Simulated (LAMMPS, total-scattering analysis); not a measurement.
# Bridging oxygens and Qⁿ classes in the glass 78 SiO₂ – 22 K₂O from a bond count

Potassium oxide breaks up the network of silica, and the number of links that survive bears on how the melt flows and how well the glass resists water. Composition alone fixes that number if every silicon keeps four oxygen neighbours and every oxygen binds one or two silicons. How the broken links are spread over the tetrahedra needs a further assumption, which a simulated glass can test.

## The bond count

Let a cell hold T silicon atoms and N_O oxygens. Four-coordinated silicon gives 4T Si–O bonds. We first assume that each oxygen binds either two silicons (bridging, BO) or one (non-bridging, NBO):

N_BO + N_NBO = N_O

2N_BO + N_NBO = 4T

Twice the first line less the second gives

N_NBO = 2N_O − 4T

Each non-bridging oxygen takes one bridge from one tetrahedron, so the mean number of bridges is

n̄ = 4 − N_NBO/T

If N₀ free oxygens (no silicon) and N₃ triclusters (three silicons) are admitted, the same elimination gives, with N₁ the number of non-bridging oxygens,

N₁ + 2N₀ − N₃ = 2N_O − 4T

## From the mean to the classes

A Qⁿ tetrahedron has n bridging corners; let qₙ be the share of that class. Two simple models bracket the likely behaviour.

In the random model each corner bridges independently with probability p = n̄/4. The classes are then binomial, and

q₄ = p⁴

In the two-class model the non-bridging oxygens avoid sharing a tetrahedron. For n̄ between 3 and 4 only Q³ and Q⁴ occur, so

q₄ = n̄ − 3

The second result is also a floor. Subtracting three times the sum of all shares from n̄ = Σ n qₙ gives, for any distribution,

q₄ = (n̄ − 3) + q₂ + 2q₁ + 3q₀

Every Q² tetrahedron must therefore be paid for by an extra Q⁴.

## The numbers

The atom counts describe the simulated cell. The shares of free oxygens and triclusters come from the simulation and enter only the corrected count.

| quantity | symbol | value | unit | origin |
| --- | --- | --- | --- | --- |
| atoms of Si in the cell | N_Si | 209 | – | from the composition of the simulated cell |
| atoms of O in the cell | N_O | 476 | – | from the composition of the simulated cell |
| share of free oxygens | f_0 | 0 | % | computed [1] |
| share of oxygens with three formers | f_3 | 0 | % | computed [1] |

[1] Computed: LAMMPS, classical molecular dynamics, Morse and Coulomb pair potential with partial charges (Pedone and co-workers, 2006).

With T = 209, the non-bridging oxygens number

N_NBO = 2 × 476 − 4 × 209 = 116

This leaves 476 − 116 = 360 bridging oxygens. The non-bridging share is

f_NBO = 100 × 116/476 = 24.4 %

Allowing for free oxygens and triclusters changes nothing here:

f₁′ = 24.4 − 2 × 0 + 0 = 24.4 %

For the tetrahedra we find

N_NBO/T = 116/209 = 0.555

n̄ = 4 − 0.555 = 3.44

p = 3.44/4 = 0.860

The two models then give

q₄ (random) = 100 × 0.860⁴ = 54.7 %

q₄ (two-class) = 100 × (3.44 − 3) = 44.0 %

Connectedness can also be expressed as mechanical constraints. An atom with r bonds has r/2 stretching and, for r ≥ 2, 2r − 3 bending constraints. That makes 7 for silicon, 2 for a bridging oxygen and ½ for a non-bridging one, which has no angle to fix:

n_c = (7 × 209 + 2 × 360 + 116/2)/(209 + 476) = (2183 + 58)/685 = 3.27 per network atom

This lies above the rigidity threshold of 3, but the verdict is fragile. The Si–O–Si angle is known to be soft. Dropping its constraint removes one for each bridging oxygen, about 0.5 per atom, and puts the count below the threshold. Constraints from potassium are left out altogether.

| step | symbol | value | unit |
| --- | --- | --- | --- |
| network formers | T | 209.0 | – |
| non-bridging oxygens | N_NBO | 116.0 | – |
| share of the oxygens that are non-bridging | f_NBO | 24.4 | % |
| non-bridging oxygens a tetrahedron | NBO/T | 0.555 | – |
| mean number of bridges a tetrahedron | n̄ | 3.44 | – |
| probability that a corner bridges | p | 0.860 | – |
| share of Q4, random model | Q^4_rand | 54.7 | % |
| share of Q4, two-class model | Q^4_bin | 44.0 | % |
| constraints an atom of the network (formers and oxygens): 7 a tetrahedral atom, 2 a bridging, ½ a non-bridging oxygen | n_c | 3.27 | – |
| non-bridging share allowed for free oxygens and triclusters | f_1' | 24.4 | % |

## The simulated glass

The reference is a melt-quench run by classical molecular dynamics with a fitted pair potential, not an electronic-structure calculation or a measurement. Bonds are counted within a cutoff at the first minimum of each pair function.

Oxygens by number of formers bound, simulated glass (computed: LAMMPS, classical molecular dynamics, Morse and Coulomb pair potential with partial charges (Pedone and co-workers, 2006)):

| formers bound | share (%) |
| --- | --- |
| 0 | 0 |
| 1 | 24.3 |
| 2 | 75.7 |
| 3 or more | 0 |

Qⁿ classes over all tetrahedra, simulated glass (computed: LAMMPS, classical molecular dynamics, Morse and Coulomb pair potential with partial charges (Pedone and co-workers, 2006)):

| n | share (%) |
| --- | --- |
| 0 | 0 |
| 1 | 0 |
| 2 | 7.70 |
| 3 | 40.1 |
| 4 | 52.2 |

| quantity | estimate | reference | unit | estimate less reference |
| --- | --- | --- | --- | --- |
| share of non-bridging oxygens | 24.4 | 24.3 (a) | % | +0.10 |
| the same with free oxygens and triclusters counted | 24.4 | 24.3 (a) | % | +0.10 |
| mean number of bridges | 3.44 | 3.45 (a) | – | −0.010 |
| share of Q4, random model | 54.7 | 52.2 (a) | % | +2.5 |
| share of Q4, two-class model | 44.0 | 52.2 (a) | % | −8.20 |

(a) Full calculation, as in [1].

The non-bridging share and the mean number of bridges agree within rounding. This confirms the premises, not a prediction about energies: once silicon is fourfold and each oxygen has one or two silicon neighbours, the result follows by arithmetic. In the simulated glass almost every silicon is indeed fourfold. One additional Si–O bond, as in a five-coordinated silicon, would lower the non-bridging share by only about 0.2 percentage points.

The spread over classes is the real test. The two-class model puts q₄ too low by 8.20 percentage points, because it forbids the Q² tetrahedra that the simulation contains. The identity above shows this directly: taking the simulated Q² share of 7.70 % from the Q⁴ share of 52.2 % leaves the two-class value, to within the rounding of n̄.

The random model is 2.5 points too high, and that is no clear disagreement. The Q² class holds about 16 tetrahedra, with a counting scatter of about √16 = 4, or 2 % of the cell. At fixed n̄ this scatter passes straight into q₄.

A laboratory glass need not share this near-random spread. Simulated quenches are extremely fast and freeze in the disorder of a hot melt. Slower cooling gives the non-bridging oxygens more time to separate, which lowers both q₂ and q₄. Spectroscopy of alkali silicate glasses indeed generally finds narrower distributions than the random one. The simulation thus bears out the bond count, but does not settle the class shares of a slowly cooled glass.

## A rule of thumb

Each potassium ion makes one non-bridging oxygen. For a mole fraction x of K₂O, there are 2x potassium ions for every 1 − x silicons, so

n̄ = 4 − 2x/(1 − x)

For x below one third, expect the share of Q⁴ to lie between n̄ − 3 and (n̄/4)⁴, nearer the upper value after a very fast quench. The lower value is a strict floor under the bond-count assumptions; the upper one is not a strict ceiling, since clustered non-bridging oxygens could exceed it. Near this composition, an error of 1 mol % in K₂O moves the floor by about 3 percentage points, so potassium lost from a real melt matters. The rule fails where silicon takes five or six neighbours, and it needs a new count when other network formers are added.

Measured cost of a run of the study that this comes from (LAMMPS, dynamics of 36965 steps in all, K116Si209O476, 801 atoms): 2.3 min on 1 thread of Arm Neoverse V2, shared host.
